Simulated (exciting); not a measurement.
# Electron–core-hole interaction in the O K spectrum of Na3BrO

Aim: the O K absorption edge of Na3BrO with the electron–hole interaction treated explicitly, and what each term of the kernel does.

Method: X-ray absorption, core-level Bethe-Salpeter equation, exchange and statically screened direct term, Tamm-Dancoff, all-electron LAPW+lo LDA, in exciting sodium.

**1. The starting structure**

The structure is cubic, space group Pm-3m (No. 221). Conventional cell: a = 4.533 Å, b = 4.533 Å, c = 4.533 Å, α = 90.00°, β = 90.00°, γ = 90.00°. Br has 12 Na at 3.21 Å nearest. Na has 2 O at 2.27 Å and 8 Na at 3.21 Å and 4 Br at 3.21 Å nearest. O has 6 Na at 2.27 Å nearest. Farther neighbours and most contacts between anions are not listed.

As a file:

```xyz
5
Lattice="4.5331 0.0000 0.0000 0.0000 4.5331 0.0000 0.0000 0.0000 4.5331" Properties=species:S:1:pos:R:3 pbc="T T T"
Br    0.0000    0.0000    0.0000
Na    2.2666    2.2666    0.0000
Na    2.2666    0.0000    2.2666
Na    0.0000    2.2666    2.2666
O     2.2666    2.2666    2.2666
```

Differences between curves are given as r.m.s. difference over r.m.s. height.

**2. The self-consistent potential**

The species files are the program's own, with muffin-tin radii set in the input.

The input, input.xml:

```
<input>
  <title>Na3BrO</title>
  <structure speciespath="." autormt="false" epslat="1.0e-5">
    <crystal>
      <basevect>8.5663741858 0.0000000000 0.0000000000</basevect>
      <basevect>0.0000000000 8.5663741858 0.0000000000</basevect>
      <basevect>0.0000000000 0.0000000000 8.5663741858</basevect>
    </crystal>
    <species speciesfile="Br.xml" rmt="2.300">
      <atom coord="0.0000000000 0.0000000000 0.0000000000"/>
    </species>
    <species speciesfile="Na.xml" rmt="2.240">
      <atom coord="0.5000000000 0.5000000000 0.0000000000"/>
      <atom coord="0.5000000000 0.0000000000 0.5000000000"/>
      <atom coord="0.0000000000 0.5000000000 0.5000000000"/>
    </species>
    <species speciesfile="O.xml" rmt="1.915">
      <atom coord="0.5000000000 0.5000000000 0.5000000000"/>
    </species>
  </structure>
  <groundstate do="fromscratch" xctype="LDA_PW" ngridk="3 3 3" rgkmax="7" gmaxvr="14" nempty="8" swidth="0.001" maxscl="100" epsengy="1e-5"/>
</input>
```

On the command line:

```bash
> OMP_NUM_THREADS=1 mpirun -n 4 exciting
```

Log:

```text
EXCITING SODIUM started
********************************************************************************
* Ground-state run starting from atomic densities                              *
********************************************************************************
+ Starting initialization                                                      +
 Lattice vectors (cartesian) :
      8.5663741858      0.0000000000      0.0000000000
      0.0000000000      8.5663741858      0.0000000000
      0.0000000000      0.0000000000      8.5663741858
 Reciprocal lattice vectors (cartesian) :
      0.7334707977      0.0000000000      0.0000000000
      0.0000000000      0.7334707977      0.0000000000
      0.0000000000      0.0000000000      0.7334707977
 Unit cell volume                           :     628.6242382656
 Brillouin zone volume                      :       0.3945921877
 Species :    1 (Br)
     parameters loaded from                 :    Br.xml
     name                                   :    bromine
     nuclear charge                         :     -35.00000000
     electronic charge                      :      35.00000000
     atomic mass                            :  145656.08150000
     muffin-tin radius                      :       2.30000000
     # of radial points in muffin-tin       :     350
     atomic positions (lattice) :
       1 :   0.00000000  0.00000000  0.00000000
 Species :    2 (Na)
     parameters loaded from                 :    Na.xml
     name                                   :    sodium
     nuclear charge                         :     -11.00000000
     electronic charge                      :      11.00000000
     atomic mass                            :   41907.78700000
     muffin-tin radius                      :       2.24000000
     # of radial points in muffin-tin       :     300
     atomic positions (lattice) :
       1 :   0.50000000  0.50000000  0.00000000
       2 :   0.50000000  0.00000000  0.50000000
       3 :   0.00000000  0.50000000  0.50000000
 Species :    3 (O)
     parameters loaded from                 :    O.xml
     name                                   :    oxygen
     nuclear charge                         :      -8.00000000
     electronic charge                      :       8.00000000
     atomic mass                            :   29165.12203000
     muffin-tin radius                      :       1.91500000
     # of radial points in muffin-tin       :     250
     atomic positions (lattice) :
       1 :   0.50000000  0.50000000  0.50000000
 Total number of atoms per unit cell        :       5
 Spin treatment                             :    spin-unpolarised
 Number of Bravais lattice symmetries       :      48
 Number of crystal symmetries               :      48
 k-point grid                               :       3    3    3
 Total number of k-points                   :       4
 k-point set is reduced with crystal symmetries
 R^MT_min * |G+k|_max (rgkmax)              :       7.00000000
 Species with R^MT_min                      :       3 (O)
 Maximum |G+k| for APW functions            :       3.65535248
 Maximum |G| for potential and density      :      14.00000000
 G-vector grid sizes                        :      40    40    40
 Total number of G-vectors                  :   29039
 Maximum angular momentum used for
     APW functions                          :       8
     computing H and O matrix elements      :       8
     potential and density                  :       8
     inner part of muffin-tin               :       2
 Total nuclear charge                       :     -76.00000000
 Total electronic charge                    :      76.00000000
 Total core charge                          :      26.00000000
 Total valence charge                       :      50.00000000
 Number of empty states                     :       8
 Total number of valence states             :      34
 Maximum Hamiltonian size                   :     568
 Maximum number of plane-waves              :     525
 Total number of local-orbitals             :      43
 Exchange-correlation type                  :       3
     Perdew-Wang, Phys. Rev. B 45, 13244 (1992)
 Smearing scheme                            :    Gaussian
 Smearing width                             :       0.00100000
 Using multisecant Broyden potential mixing
+ Ending initialization                                                        +
********************************************************************************
* Groundstate module started                                                   *
********************************************************************************
 Output level for this task is set to normal
+ Self-consistent loop started                                                 +
 Density and potential initialised from atomic data
+ SCF iteration number :    1                                                  +
 Total energy                               :     -3166.16505460
 _______________________________________________________________
 Fermi energy                               :         0.02346963
 Kinetic energy                             :      3226.99277869
 Coulomb energy                             :     -6254.68618735
 Exchange energy                            :      -132.23435605
 Correlation energy                         :        -6.23728989
 DOS at Fermi energy (states/Ha/cell)       :         0.00000000
 Electron charges :
     core                                   :        26.00000000
     core leakage                           :         0.00004828
     valence                                :        50.00000000
     interstitial                           :         3.99502870
     charge in muffin-tin spheres :
                  atom     1    Br          :        33.12829479
                  atom     2    Na          :        10.05339308
                  atom     3    Na          :        10.05339308
                  atom     4    Na          :        10.05339308
                  atom     5     O          :         8.71649728
     total charge in muffin-tins            :        72.00497130
     total charge                           :        76.00000000
 Estimated fundamental gap                  :         0.12958873
        valence-band maximum at    3      0.3333  0.3333  0.0000
     conduction-band minimum at    1      0.0000  0.0000  0.0000
[... further iterations ...]
| Convergence targets achieved. Performing final SCF iteration                 +
 Total energy                               :     -3163.50851537
 _______________________________________________________________
 Fermi energy                               :         0.06213460
 Kinetic energy                             :      3227.67111909
 Coulomb energy                             :     -6253.17645128
 Exchange energy                            :      -131.78745790
 Correlation energy                         :        -6.21572528
 DOS at Fermi energy (states/Ha/cell)       :         0.00000000
 Electron charges :
     core                                   :        26.00000000
     core leakage                           :         0.00004816
     valence                                :        50.00000000
     interstitial                           :         4.53795857
     charge in muffin-tin spheres :
                  atom     1    Br          :        33.22676627
                  atom     2    Na          :        10.12333907
                  atom     3    Na          :        10.12333907
                  atom     4    Na          :        10.12333907
                  atom     5     O          :         7.86525796
     total charge in muffin-tins            :        71.46204143
     total charge                           :        76.00000000
 Estimated fundamental gap                  :         0.06903642
        valence-band maximum at    1      0.0000  0.0000  0.0000
     conduction-band minimum at    1      0.0000  0.0000  0.0000
+ Self-consistent loop stopped                                                 +
 STATE.OUT is written
********************************************************************************
* Groundstate module stopped                                                   *
********************************************************************************
 Total time spent (seconds)                 :       129.89
- CAUTION! Warnings have been written in file WARNING.OUT !                    -
| EXCITING SODIUM stopped                                                      =
```

Run time: 2.2 min. Hardware: 4 MPI ranks of Intel Xeon at 2.50GHz (Skylake/Cascade Lake), shared host.

The warnings file holds hints only, no warning.

The mesh shows a gap of 1.88 eV. Core levels (Dirac, from the valence top):

```csv
atom,level,energy (eV)
Br,2s1/2,-1723.3
Br,2p1/2,-1552.8
Br,2p3/2,-1505.3
Br,3s1/2,-230.7
Br,3p1/2,-171.4
Br,3p3/2,-164.6
Na,1s1/2,-1021.1
O,1s1/2,-498.9
```

**3. A richer basis for the empty states**

Each species file gets more local orbitals, built from u and its energy derivative at 0.15 Ha and u at 0.9 Ha.

input.xml is that of step 2.

The input, SPECIES.xml, added lines:

```
<lo l="L">  <!-- L = 0, 1, 2 -->
  <wf matchingOrder="0" trialEnergy="0.1500" searchE="false"/>
  <wf matchingOrder="1" trialEnergy="0.1500" searchE="false"/>
  <wf matchingOrder="0" trialEnergy="0.9000" searchE="false"/>
</lo>
```

On the command line:

```bash
> OMP_NUM_THREADS=1 mpirun -n 4 exciting
```

Log:

```text
EXCITING SODIUM started
********************************************************************************
* Ground-state run starting from atomic densities                              *
********************************************************************************
+ Starting initialization                                                      +
[... lattice and species ...]
 Spin treatment                             :    spin-unpolarised
 Number of Bravais lattice symmetries       :      48
[...]
+ Self-consistent loop stopped                                                 +
 STATE.OUT is written
********************************************************************************
* Groundstate module stopped                                                   *
********************************************************************************
 Total time spent (seconds)                 :       111.30
- CAUTION! Warnings have been written in file WARNING.OUT !                    -
| EXCITING SODIUM stopped                                                      =
[key lines of the parts left out:]
Total energy                               :     -3163.51012262
Fermi energy                               :         0.06238705
```

The job ended after 1.9 min (4 MPI ranks).

Against the first ground state the total energy moves by -9 meV an atom and the gap by 0.00 eV.

(Continued in part 2 of 3.)

[Banner, clock and machine lines of the logs are left out without a mark of their own.]

[Logs are printed without paths, hosts, clocks, repeated set-up lines and the standing remarks that a program may print on its own settings, such as how far it seeks lower states.]

[Hosts, paths, dates, database ids (printed as entryN), source tags and the programs' standing remarks are cut or masked in the printed files.]
